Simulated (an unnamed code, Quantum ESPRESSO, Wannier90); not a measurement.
# straight chain of alternating Ge and Si, spacing 2.27 Å: Wannier functions and conductance, part 2 of 5

Wanted: localised orbitals and the quantum conductance of this wire: straight chain of alternating Ge and Si, spacing 2.27 Å.

Quantum ESPRESSO 7.5 and Wannier90 3.1.0; plane-wave DFT, PBE, GBRV ultrasoft pseudopotentials; cross-check by the unnamed code with PAW datasets.

So far. Step 2 (SCF with pw.x): The run needed 9 iterations to bring the estimated error under 1e-07 Ry.

## Step 4: Neighbour list from wannier90 -pp

Level of this step: maximally localised Wannier functions and ballistic conductance; plane-wave DFT, PBE, GBRV ultrasoft pseudopotentials (Wannier90).

The .win file sets projections and windows: states in the frozen window are kept exactly, the outer window gives room to disentangle.

Contents of wan.win:

```
num_wann = 8
num_bands = 23
num_iter = 200
num_print_cycles = 20
conv_tol = 1e-8
conv_window = 5
guiding_centres = true
dis_num_iter = 1500
dis_conv_tol = 1e-8
dis_win_min = -14.1501
dis_win_max = 5.8499
dis_froz_max = -1.6501
search_shells = 120
fermi_energy = -3.1501

transport = true
transport_mode = bulk
one_dim_axis = z
dist_cutoff = 18.02
dist_cutoff_mode = one_dim
tran_win_min = -4.0
tran_win_max = 2.0
tran_energy_step = 0.02

bands_plot = true
bands_num_points = 96
begin kpoint_path
G 0.0 0.0 0.0 Z 0.0 0.0 0.5
end kpoint_path

begin projections
Ge:s;p
Si:s;p
end projections

begin unit_cell_cart
ang
  8.0000000000 0.0000000000 0.0000000000
  0.0000000000 8.0000000000 0.0000000000
  0.0000000000 0.0000000000 4.5302000000
end unit_cell_cart

begin atoms_frac
  Ge 0.0000000000 0.0000000000 0.0000000000
  Si 0.0000000000 0.0000000000 0.5000000000
end atoms_frac

mp_grid = 1 1 8
begin kpoints
  0.0 0.0 0.0000000000
  0.0 0.0 0.1250000000
  0.0 0.0 0.2500000000
  0.0 0.0 0.3750000000
  0.0 0.0 0.5000000000
  0.0 0.0 0.6250000000
  0.0 0.0 0.7500000000
  0.0 0.0 0.8750000000
end kpoints
```

Command:

```
OMP_NUM_THREADS=1 wannier90.x -pp wan > wan.pp.log
```

Log:

```text
+---------------------------------------------------+
             |                                                   |
             |                   WANNIER90                       |
             |                                                   |
             +---------------------------------------------------+
             |                                                   |
             |        Welcome to the Maximally-Localized         |
             |        Generalized Wannier Functions code         |
             |                             |
             |                                                   |
             |                                                   |
             |  Wannier90 Developer Group:                       |
             |    Giovanni Pizzi    (EPFL)                       |
             |    Valerio Vitale    (Cambridge)                  |
             |    David Vanderbilt  (Rutgers University)         |
             |    Nicola Marzari    (EPFL)                       |
             |    Ivo Souza         (Universidad del Pais Vasco) |
             |    Arash A. Mostofi  (Imperial College London)    |
             |    Jonathan R. Yates (University of Oxford)       |
             |                                                   |
             |  For the full list of Wannier90 3.x authors,      |
             |  please check the code documentation and the      |
             |  README on the GitHub page of the code            |
             |                                                   |
             |                                                   |
             |  Please cite                                      |
             |                                                   |
             |  [ref] "Wannier90 as a community code:            |
             |        new features and applications",            |
             |        G. Pizzi et al., J. Phys. Cond. Matt. 32,  |
             |        165902 (2020).                             |
             |            |
             |                                                   |
             |  in any publications arising from the use of      |
             |  this code. For the method please cite            |
             |                                                   |
             |  [ref] "Maximally Localized Generalised Wannier   |
             |         Functions for Composite Energy Bands"     |
             |         N. Marzari and D. Vanderbilt              |
             |         Phys. Rev. B 56 12847 (1997)              |
             |                                                   |
             |  [ref] "Maximally Localized Wannier Functions     |
             |         for Entangled Energy Bands"               |
             |         I. Souza, N. Marzari and D. Vanderbilt    |
             |         Phys. Rev. B 65 035109 (2001)             |
             |                                                   |
             |                                                   |
             | Copyright (c) 1996-2020                           |
             |        The Wannier90 Developer Group and          |
             |        individual contributors                    |
             |                                                   |
             |      Release: 3.1.0        5th March    2020      |
             |                                                   |
             | This program is free software; you can            |
             | redistribute it and/or modify it under the terms  |
             | of the GNU General Public License as published by |
             | the Free Software Foundation; either version 2 of |
             | the License, or (at your option) any later version|
             |                                                   |
             | This program is distributed in the hope that it   |
             | will be useful, but WITHOUT ANY WARRANTY; without |
             | even the implied warranty of MERCHANTABILITY or   |
             | FITNESS FOR A PARTICULAR PURPOSE. See the GNU     |
             | General Public License for more details.          |
             |                                                   |
             | You should have received a copy of the GNU General|
             | Public License along with this program; if not,   |
             | write to the Free Software Foundation, Inc.,      |
             | 675 Mass Ave, Cambridge, MA 02139, USA.           |
             |                                                   |
             +---------------------------------------------------+
[date or host left out]
             +---------------------------------------------------+

 ******************************************************************************
 * -> Using CODATA 2006 constant values                                       *
 *    (                      *
 * -> Using Bohr value from CODATA                                            *
 ******************************************************************************

 Running in serial (with parallel executable)

                                    ------
                                    SYSTEM
                                    ------

                              Lattice Vectors (Ang)
                    a_1     8.000000   0.000000   0.000000
                    a_2     0.000000   8.000000   0.000000
                    a_3     0.000000   0.000000   4.530200

                   Unit Cell Volume:     289.93280  (Ang^3)

                        Reciprocal-Space Vectors (Ang^-1)
                    b_1     0.785398   0.000000   0.000000
                    b_2     0.000000   0.785398   0.000000
                    b_3     0.000000   0.000000   1.386955

 *----------------------------------------------------------------------------*
 |   Site       Fractional Coordinate          Cartesian Coordinate (Ang)     |
 +----------------------------------------------------------------------------+
 | Ge   1   0.00000   0.00000   0.00000   |    0.00000   0.00000   0.00000    |
 | Si   1   0.00000   0.00000   0.50000   |    0.00000   0.00000   2.26510    |
 *----------------------------------------------------------------------------*
                                ------------
                                K-POINT GRID
                                ------------

             Grid size =  1 x  1 x  8      Total points =    8

 *---------------------------------- MAIN ------------------------------------*
 |  Number of Wannier Functions               :                 8             |
[...]
|  Write on-site energies <0n|H|0n> to file  :                 F             |
 |  Use guiding centre to control phases      :                 T             |
 |  Use phases for initial projections        :                 F             |
 |  Iterations before starting guiding centres:                 0             |
 |  Iterations between using guiding centres  :                 1             |
 *----------------------------------------------------------------------------*
 *------------------------------- DISENTANGLE --------------------------------*
 |  Using band disentanglement                :                 T             |
 |  Total number of iterations                :              1500             |
 |  Mixing ratio                              :             0.500             |
 |  Convergence tolerence                     :         1.000E-08             |
 |  Convergence window                        :                 3             |
 *----------------------------------------------------------------------------*
 *-------------------------------- PLOTTING ----------------------------------*
 |  Plotting interpolated bandstructure       :                 T             |
 |   Number of K-path sections                :                 1             |
 |   Divisions along first K-path section     :                96             |
 |   Output format                            :           gnuplot             |
 |   Output mode                              :               s-k             |
 *----------------------------------------------------------------------------*
 |   K-space path sections:                                                   |
 |    From: G       0.000  0.000  0.000     To: Z       0.000  0.000  0.500   |
 *----------------------------------------------------------------------------*
 *------------------------------- TRANSPORT ----------------------------------*
 |  Transport mode                            :              bulk             |
 |   Hamiltonian from external files          :                 F             |
 |   System extended in                       :                 z             |
 |   Centre of the unit cell to which WF are translated (fract. coords):      |
 |                                       0.000000,    0.000000,    0.000000   |
 |  Fermi energy (eV)                         :            -3.150             |
 *----------------------------------------------------------------------------*

 *---------------------------------- K-MESH ----------------------------------*
 +----------------------------------------------------------------------------+
 |                    Distance to Nearest-Neighbour Shells                    |
 |                    ------------------------------------                    |
 |          Shell             Distance (Ang^-1)          Multiplicity         |
 |          -----             -----------------          ------------         |
 |             1                   0.173369                      2            |
 |             2                   0.346739                      2            |
 |             3                   0.520108                      2            |
 |             4                   0.693478                      2            |
 |             5                   0.785398                      4            |
 |             6                   0.804305                      8            |
 |             7                   0.858533                      8            |
 |             8                   0.866847                      2            |
 |             9                   0.941999                      8            |
 |            10                   1.040217                      2            |
 |            11                   1.047741                      8            |
 |            12                   1.110721                      4            |
 |            13                   1.124170                      8            |
 |            14                   1.163584                      8            |
 |            15                   1.169733                      8            |
 |            16                   1.213586                      2            |
[...]
|           113                   2.915470                     16            |
 |           114                   2.925295                      8            |
 |           115                   2.927746                      8            |
 |           116                   2.933107                     16            |
 |           117                   2.947280                      2            |
 |           118                   2.961499                     16            |
 |           119                   2.988023                      8            |
 |           120                   2.995900                     16            |
 +----------------------------------------------------------------------------+
 | The b-vectors are chosen automatically                                     |
 | The following shells are used:   1,  5                                     |
 +----------------------------------------------------------------------------+
 |                        Shell   # Nearest-Neighbours                        |
 |                        -----   --------------------                        |
 |                          1               2                                 |
 |                          5               4                                 |
 +----------------------------------------------------------------------------+
 | Completeness relation is fully satisfied [Eq. (B1), PRB 56, 12847 (1997)]  |
 +----------------------------------------------------------------------------+
 |                  b_k Vectors (Ang^-1) and Weights (Ang^2)                  |
 |                  ----------------------------------------                  |
 |            No.         b_k(x)      b_k(y)      b_k(z)        w_b           |
 |            ---        --------------------------------     --------        |
 |             1         0.000000    0.000000    0.173369    16.635084        |
 |             2         0.000000    0.000000   -0.173369    16.635084        |
 |             3         0.785398    0.000000    0.000000     0.810569        |
 |             4         0.000000    0.785398    0.000000     0.810569        |
 |             5         0.000000   -0.785398    0.000000     0.810569        |
 |             6        -0.785398    0.000000    0.000000     0.810569        |
 +----------------------------------------------------------------------------+
 |                           b_k Directions (Ang^-1)                          |
 |                           -----------------------                          |
 |            No.           x           y           z                         |
 |            ---        --------------------------------                     |
 |             1         0.000000    0.000000    0.173369                     |
 |             2         0.785398    0.000000    0.000000                     |
 |             3         0.000000    0.785398    0.000000                     |
 +----------------------------------------------------------------------------+

 *============================================================================*

 Starting a new Wannier90 calculation ...

 Exiting... wan.nnkp written.
```

## Step 5: Overlaps and projections

pw2wannier90.x computes the overlaps between neighbouring k-points and the projections.

Contents of wan.p2w.in:

```
&inputpp
  prefix = 'nscf'
  outdir = './out'
  seedname = 'wan'
  write_mmn = .true.
  write_amn = .true.
  write_unk = .false.
/
```

Command:

```
OMP_NUM_THREADS=1 mpirun -n 2 pw2wannier90.x -in wan.p2w.in > wan.p2w.out
```

Log:

```text
[banner, memory and clock lines left out]
Program PW2WANNIER v.7.5 starts

          URL

     Reading nscf_save data

     ./out/nscf.save/

     IMPORTANT: XC functional enforced from input :
     Exchange-correlation= PBE
                           (   1   4   3   4   0   0   0)
     Any further DFT definition will be discarded
     Please, verify this is what you really want

     Check: negative core charge=   -0.000001

     negative rho (up, down):  3.873E-05 0.000E+00
     Reading collected, re-writing distributed wavefunctions

      Spin CASE ( default = unpolarized )

  Wannier mode is: standalone

  -----------------
  *** Reading nnkp
  -----------------

  Checking info from wannier.nnkp file

  - Real lattice is ok
  - Reciprocal lattice is ok
  - K-points are ok
  - Number of wannier functions is ok (  8)
  - All guiding functions are given

  Projections:
    0.000000    0.000000    0.000000  0  1  1    1.000000
    0.000000    0.000000    0.000000  1  1  1    1.000000
    0.000000    0.000000    0.000000  1  2  1    1.000000
    0.000000    0.000000    0.000000  1  3  1    1.000000
    0.000000    0.000000    0.283137  0  1  1    1.000000
    0.000000    0.000000    0.283137  1  1  1    1.000000
    0.000000    0.000000    0.283137  1  2  1    1.000000
    0.000000    0.000000    0.283137  1  3  1    1.000000

  Reading data about k-point neighbours

  All neighbours are found

  Opening pp-files

  *** Compute  A projections

  Number of local k points =        8
       1       2       3       4       5       6       7       8
  AMN calculated

  ---------------
  *** Compute  M
  ---------------

  Number of local k points =        8
       1       2       3       4       5       6       7       8
  MMN calculated

  *** Orbital terms are not computed

  *** SHC terms are not computed

  ----------------
  *** Write bands
  ----------------

  *** Plot info is not printed

  *** Parity info is not printed

  ------------
  *** Stop pp
  ------------

     Internal routines:
```

[end of part 2 of 5]

[Logs are printed without paths, hosts, clocks, repeated set-up lines and the standing remarks that a program may print on its own settings, such as how far it seeks lower states.]

[Hosts, paths, dates, database ids (printed as entryN), source tags and the programs' standing remarks are cut or masked in the printed files.]

[Maps of the electrostatic potential energy from the unnamed code leave out the sawtooth potential of an applied field or a dipole correction, so their vacuum need not be flat; planar profiles and work functions include it.]
